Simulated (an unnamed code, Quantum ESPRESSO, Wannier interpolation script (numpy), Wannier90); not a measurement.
# 1T CrSeTe monolayer: anomalous Hall and Nernst conductivities from Wannier functions, part 2 of 3

Wanted: a Wannier model of 1T CrSeTe monolayer with spin–orbit coupling, checked against the run, and its Hall response.

Quantum ESPRESSO and Wannier90; PBE with U = 1.75 eV on Cr, plane waves, spinors with spin–orbit coupling; Wannier interpolation.

So far. Step 4 (Self-consistent run): The run ends ferromagnetic, in the typed pattern.

**8. Wannier90**

Level of this step: PBE+U plane-wave DFT on spinors with spin-orbit coupling, PseudoDojo norm-conserving fully relativistic potentials; Wannier functions (Wannier90).

The subspace is chosen for smoothness across the zone with the frozen states kept; with no localisation steps the functions are the projections of the trial orbitals on that subspace.

File w.win:

```
num_wann = 28
num_bands = 94
exclude_bands = 1-28
dis_win_max = 20.81
dis_froz_max = 3.79
dis_num_iter = 40
dis_conv_tol = 1e-7
dis_mix_ratio = 0.8
num_iter = 0
conv_tol = 1e-6
conv_window = 4
num_print_cycles = 50
guiding_centres = true
spinors = true
spn_formatted = true
write_u_matrices = true
begin projections
f=-0.000000,0.000000,0.511479:s;d
f=0.333333,0.666667,0.597626:s;p
f=0.666667,0.333333,0.390895:s;p
end projections
begin unit_cell_cart
ang
 3.55744529 0.00000000 0.00000000
 -1.77872265 3.08083800 0.00000000
 0.00000000 0.00000000 16.08000000
end unit_cell_cart
begin atoms_frac
Cr -0.00000000 0.00000000 0.51147922
Se 0.33333333 0.66666667 0.59762602
Te 0.66666667 0.33333333 0.39089476
end atoms_frac
mp_grid = 5 5 1
begin kpoints
 0.0000000000 0.0000000000 0.0000000000
 0.0000000000 0.2000000000 0.0000000000
 0.0000000000 0.4000000000 0.0000000000
 ... (the rest of the uniform mesh)
end kpoints
```

Command:

```bash
$ OMP_NUM_THREADS=1 mpirun -n 4 wannier90.x w > wannier90.out
```

What it wrote:

```text
[excerpt: banners, tables of k-points and intermediate centres left out]
                                    SYSTEM
                                    ------
                              Lattice Vectors (Ang)
                    a_1     3.557445   0.000000   0.000000
                    a_2    -1.778723   3.080838   0.000000
                    a_3     0.000000   0.000000  16.080000
                   Unit Cell Volume:     176.23540  (Ang^3)
                        Reciprocal-Space Vectors (Ang^-1)
                    b_1     1.766207   1.019720  -0.000000
                    b_2     0.000000   2.039440   0.000000
                    b_3     0.000000  -0.000000   0.390745
 *----------------------------------------------------------------------------*
 |   Site       Fractional Coordinate          Cartesian Coordinate (Ang)     |
 +----------------------------------------------------------------------------+
 | cr   1   0.00000   0.00000   0.51148   |    0.00000   0.00000   8.22459    |
 | se   1   0.33333   0.66667   0.59763   |   -0.00000   2.05389   9.60983    |
 | te   1   0.66667   0.33333   0.39089   |    1.77872   1.02695   6.28559    |
 *----------------------------------------------------------------------------*
                                ------------
[... cut ...]
  WF centre and spread   10  ( -0.000000, -0.057726,  8.232474 )     1.02411890
  WF centre and spread   11  (  0.000000,  0.017941,  8.226716 )     0.76453055
  WF centre and spread   12  ( -0.000000,  0.057718,  8.232474 )     1.02412120
  WF centre and spread   13  ( -0.000017,  2.053902,  9.582948 )     1.28078241
  WF centre and spread   14  ( -0.000017,  2.053902,  9.581252 )     1.30364193
  WF centre and spread   15  (  0.000000,  2.053892,  9.520383 )     2.24784774
  WF centre and spread   16  ( -0.000000,  2.053892,  9.529473 )     2.04851699
  WF centre and spread   17  (  0.000018,  2.121559,  9.476919 )     2.17154438
  WF centre and spread   18  (  0.000017,  2.132142,  9.464973 )     1.97413244
  WF centre and spread   19  ( -0.000000,  1.982989,  9.476919 )     2.17168746
  WF centre and spread   20  ( -0.000000,  1.972688,  9.464973 )     1.97420978
  WF centre and spread   21  (  1.778739,  1.026937,  6.295033 )     1.37701962
  WF centre and spread   22  (  1.778739,  1.026937,  6.293410 )     1.34495856
  WF centre and spread   23  (  1.778723,  1.026946,  6.283694 )     2.36135502
  WF centre and spread   24  (  1.778723,  1.026946,  6.261343 )     2.13601137
  WF centre and spread   25  (  1.778706,  1.070583,  6.253541 )     2.16198644
  WF centre and spread   26  (  1.778707,  1.093069,  6.229574 )     2.00639073
  WF centre and spread   27  (  1.778723,  0.981100,  6.253549 )     2.16210686
  WF centre and spread   28  (  1.778723,  0.958052,  6.229578 )     2.00650923
  Sum of centres and spreads ( 14.229773, 24.635839,222.899467 )    44.27915972
         Spreads (Ang^2)       Omega I      =    30.449923673
        ================       Omega D      =     0.069966620
                               Omega OD     =    13.759269440
    Final Spread (Ang^2)       Omega Total  =    44.279159732
 Writing checkpoint file w.chk... done
 *---------------------------------------------------------------------------*
 |                               PLOTTING                                    |
 *---------------------------------------------------------------------------*
 *===========================================================================*
 *===========================================================================*
 All done: wannier90 exiting
```

The job ended (4 MPI ranks of Intel Xeon Platinum 8375C at 2.90GHz (Ice Lake), shared host).

Wannier90's subspace iteration was stopped at its cap, which is common practice; the check of the interpolation is the first test of the model.

Numbers from this step:

```yaml
gauge_invariant_spread: 30.45 Å²
diagonal_spread: 0.06997 Å²
off_diagonal_spread: 13.76 Å²
total_spread: 44.28 Å²
```

**9. Check of the interpolation**

Before any sum the model is held against the path.

File w.win:

```
(the same file with)
geninterp = true
```

Command:

```bash
$ OMP_NUM_THREADS=1 postw90.x w > geninterp.out
```

What it wrote:

```text
[excerpt: banners, tables of k-points and intermediate centres left out]
                                    SYSTEM
                                    ------
                              Lattice Vectors (Ang)
                    a_1     3.557445   0.000000   0.000000
                    a_2    -1.778723   3.080838   0.000000
                    a_3     0.000000   0.000000  16.080000
                   Unit Cell Volume:     176.23540  (Ang^3)
                        Reciprocal-Space Vectors (Ang^-1)
                    b_1     1.766207   1.019720  -0.000000
                    b_2     0.000000   2.039440   0.000000
                    b_3     0.000000  -0.000000   0.390745
 *----------------------------------------------------------------------------*
 |   Site       Fractional Coordinate          Cartesian Coordinate (Ang)     |
 +----------------------------------------------------------------------------+
 | cr   1   0.00000   0.00000   0.51148   |    0.00000   0.00000   8.22459    |
 | se   1   0.33333   0.66667   0.59763   |   -0.00000   2.05389   9.60983    |
 | te   1   0.66667   0.33333   0.39089   |    1.77872   1.02695   6.28559    |
 *----------------------------------------------------------------------------*
 *-------------------------------- POSTW90 -----------------------------------*
 |  Number of Wannier Functions               :                28             |
 |  Number of electrons per state             :                 1             |
 |  Scissor shift applied to conduction bands :             0.000             |
 |  Number of valence bands                   :       not defined             |
 |  Fermi energy (eV)                         :             0.000             |
 |  Output verbosity (1=low, 5=high)          :                 1             |
[... cut ...]
 *----------------------------------------------------------------------------*
 *----------------------------------------------------------------------------*
 *------------------------Generic Band Interpolation--------------------------*
 |  Compute Properties at given k-points      :                 T             |
 |  Calculate band gradients                  :                 F             |
 |  Write data into a single file             :                 T             |
 *----------------------------------------------------------------------------*
 *---------------------------------- K-MESH ----------------------------------*
 +----------------------------------------------------------------------------+
 |                    Distance to Nearest-Neighbour Shells                    |
 |                    ------------------------------------                    |
 |          Shell             Distance (Ang^-1)          Multiplicity         |
 |          -----             -----------------          ------------         |
 +----------------------------------------------------------------------------+
 | The b-vectors are chosen automatically                                     |
 | The following shells are used:                       1,  2                 |
 +----------------------------------------------------------------------------+
 |                        Shell   # Nearest-Neighbours                        |
 |                        -----   --------------------                        |
 |                          1               2                                 |
 |                          2               6                                 |
 +----------------------------------------------------------------------------+
 | Completeness relation is fully satisfied [Eq. (B1), PRB 56, 12847 (1997)]  |
 +----------------------------------------------------------------------------+
 |                  b_k Vectors (Ang^-1) and Weights (Ang^2)                  |
 |                  ----------------------------------------                  |
 |            No.         b_k(x)      b_k(y)      b_k(z)        w_b           |
 |            ---        --------------------------------     --------        |
 +----------------------------------------------------------------------------+
 |                           b_k Directions (Ang^-1)                          |
 |                           -----------------------                          |
 |            No.           x           y           z                         |
 |            ---        --------------------------------                     |
 +----------------------------------------------------------------------------+
 Reading restart information from file w.chk :
 written on   at 23:22:45 ... done
 *---------------------------------------------------------------------------*
 |                      Generic Band Interpolation routines                  |
 *---------------------------------------------------------------------------*
 |                                All done.                                  |
 *---------------------------------------------------------------------------*
 *===========================================================================*
 *===========================================================================*
 All done: postw90 exiting
```

On 1 MPI rank.

Wannier model against the run's bands. The electronic bands at the labelled points (eV, zero at the Fermi level; # counts the bands kept):

| point | #11 | #12 | #13 | #14 | #15 | #16 | #17 | #18 |
| --- | --- | --- | --- | --- | --- | --- | --- | --- |
| Γ | -0.49 | 1.36 | 1.40 | 1.89 | 1.99 | 2.78 | 2.78 | 2.81 |
| halfway | -1.03 | -0.79 | -0.34 | 0.48 | 0.82 | 1.40 | 2.48 | 2.52 |
| M | -1.33 | -1.24 | -0.90 | -0.21 | -0.14 | 1.85 | 2.12 | 2.27 |
| halfway | -1.55 | -1.37 | -1.18 | -0.99 | -0.53 | 1.31 | 1.96 | 2.58 |
| K | -1.50 | -1.46 | -1.33 | -0.83 | -0.80 | 1.18 | 1.92 | 2.89 |
| halfway | -0.99 | -0.92 | -0.60 | -0.36 | 0.38 | 1.54 | 1.90 | 2.59 |
| Γ | -0.49 | 1.36 | 1.40 | 1.89 | 1.99 | 2.78 | 2.78 | 2.81 |

The same for DFT:

```csv
point,#11,#12,#13,#14,#15,#16,#17,#18
Γ,-0.49,1.36,1.40,1.89,1.99,2.78,2.78,2.81
M,-1.33,-1.24,-0.91,-0.25,-0.18,1.86,2.11,2.28
K,-1.51,-1.49,-1.32,-0.81,-0.81,1.11,1.90,2.82
Γ,-0.49,1.36,1.40,1.89,1.99,2.78,2.78,2.81
```

Numbers from this step:

| Quantity | Value |
| --- | --- |
| miss along the path near the Fermi energy, r.m.s. | 0.0171 eV |
| miss along the path near the Fermi energy, largest | 0.0611 eV |

**10. Hall conductivity by postw90**

postw90 sums the same curvature point by point at zero temperature, here on a coarse mesh as a check of size and sign.

File w.win:

```
(the same file with)
berry = true
berry_task = ahc
berry_kmesh = 50 50 1
berry_curv_adpt_kmesh = 5
berry_curv_adpt_kmesh_thresh = 200
fermi_energy_min = -0.2059
fermi_energy_max = 1.7941
fermi_energy_step = 0.1
```

Command:

```bash
$ OMP_NUM_THREADS=1 mpirun -n 4 postw90.x w > ahc.out
```

What it wrote:

```text
[excerpt: banners, tables of k-points and intermediate centres left out]
                                    SYSTEM
                                    ------
                              Lattice Vectors (Ang)
                    a_1     3.557445   0.000000   0.000000
                    a_2    -1.778723   3.080838   0.000000
                    a_3     0.000000   0.000000  16.080000
                   Unit Cell Volume:     176.23540  (Ang^3)
                        Reciprocal-Space Vectors (Ang^-1)
                    b_1     1.766207   1.019720  -0.000000
                    b_2     0.000000   2.039440   0.000000
                    b_3     0.000000  -0.000000   0.390745
 *----------------------------------------------------------------------------*
 |   Site       Fractional Coordinate          Cartesian Coordinate (Ang)     |
 +----------------------------------------------------------------------------+
 | cr   1   0.00000   0.00000   0.51148   |    0.00000   0.00000   8.22459    |
 | se   1   0.33333   0.66667   0.59763   |   -0.00000   2.05389   9.60983    |
 | te   1   0.66667   0.33333   0.39089   |    1.77872   1.02695   6.28559    |
 *----------------------------------------------------------------------------*
 *-------------------------------- POSTW90 -----------------------------------*
 |  Number of Wannier Functions               :                28             |
 |  Number of electrons per state             :                 1             |
 |  Scissor shift applied to conduction bands :             0.000             |
 |  Number of valence bands                   :       not defined             |
 |  Fermi energy     :      21 steps from   -0.206 to    1.794 eV             |
 |  Output verbosity (1=low, 5=high)          :                 1             |
[... cut ...]
 ==========     0.4154    -0.2131    48.7733
 Fermi energy (ev):    0.7941
  Points triggering refinement:    0( 0.00%)
 AHC (S/cm)       x          y          z
 ==========     0.0411     0.1633    46.5851
 Fermi energy (ev):    0.8941
  Points triggering refinement:    0( 0.00%)
 AHC (S/cm)       x          y          z
 ==========    -0.0026    -0.0441    47.5916
 Fermi energy (ev):    0.9941
  Points triggering refinement:    0( 0.00%)
 AHC (S/cm)       x          y          z
 ==========     0.0253     0.1232    48.0569
 Fermi energy (ev):    1.0941
  Points triggering refinement:    0( 0.00%)
 AHC (S/cm)       x          y          z
 ==========     0.0768     0.2200    44.7897
 Fermi energy (ev):    1.1941
  Points triggering refinement:    0( 0.00%)
 AHC (S/cm)       x          y          z
 ==========    -0.0608     0.2449    58.3338
 Fermi energy (ev):    1.2941
  Points triggering refinement:    0( 0.00%)
 AHC (S/cm)       x          y          z
 ==========     0.1106     0.3355    51.5919
 Fermi energy (ev):    1.3941
  Points triggering refinement:    0( 0.00%)
 AHC (S/cm)       x          y          z
 ==========     0.0572     0.1248    65.0240
 Fermi energy (ev):    1.4941
  Points triggering refinement:    0( 0.00%)
 AHC (S/cm)       x          y          z
 ==========     0.2229     0.2698    68.0728
 Fermi energy (ev):    1.5941
  Points triggering refinement:    0( 0.00%)
 AHC (S/cm)       x          y          z
 ==========    -0.0383     0.1493    79.2164
 Fermi energy (ev):    1.6941
  Points triggering refinement:    0( 0.00%)
 AHC (S/cm)       x          y          z
 ==========     0.0439     0.1061    90.7790
 Fermi energy (ev):    1.7941
  Points triggering refinement:    0( 0.00%)
 AHC (S/cm)       x          y          z
 ==========     0.1082    -0.0017    81.7241
 *===========================================================================*
 *===========================================================================*
 All done: postw90 exiting
```

The job ended (4 MPI ranks).

T = 0 K, mesh [50, 50, 1]. Anomalous Hall conductivity, xy against shift of the Fermi energy, zero at the Fermi energy typed for the model:

```
shift of the Fermi energy (eV)  anomalous Hall conductivity, xy (e²/h)
                        -1.000                                  -0.838
                        -0.900                                  -0.252
                        -0.800                                  -0.392
                        -0.700                                   0.419
                        -0.600                                   0.445
                        -0.500                                    0.34
                        -0.400                                   0.236
                        -0.300                                   0.139
                        -0.200                                    0.14
                        -0.100                                   0.203
                         0.000                                   0.193
                         0.100                                   0.198
                         0.200                                     0.2
                         0.300                                   0.186
                         0.400                                   0.242
                         0.500                                   0.214
                         0.600                                    0.27
                         0.700                                   0.283
                         0.800                                   0.329
                         0.900                                   0.377
                         1.000                                   0.339
```

The scan is centred on the Fermi energy typed for the model. At zero temperature and on this coarse mesh it is a rough check: at zero shift it gives 0.193 against 0.193 from the script's dense sum, whose Fermi energy is moved by +56 meV.

[end of part 2 of 3]

[Logs and program files are shortened in this print: banners, set-up blocks, solver, clock and traceback lines can be left out without a mark of their own.]

[Logs are printed without paths, hosts, clocks, repeated set-up lines and the standing remarks that a program may print on its own settings, such as how far it seeks lower states.]

[Hosts, paths, dates, database ids (printed as entryN), source tags and the programs' standing remarks are cut or masked in the printed files.]

[Where a cell is said to come from a database of computed structures, the database is the Materials Project.]

[Lattice constants of own cells that a recipe calls measured were typed without a cited source.]

[This study's Quantum ESPRESSO runs used version 7.5.]
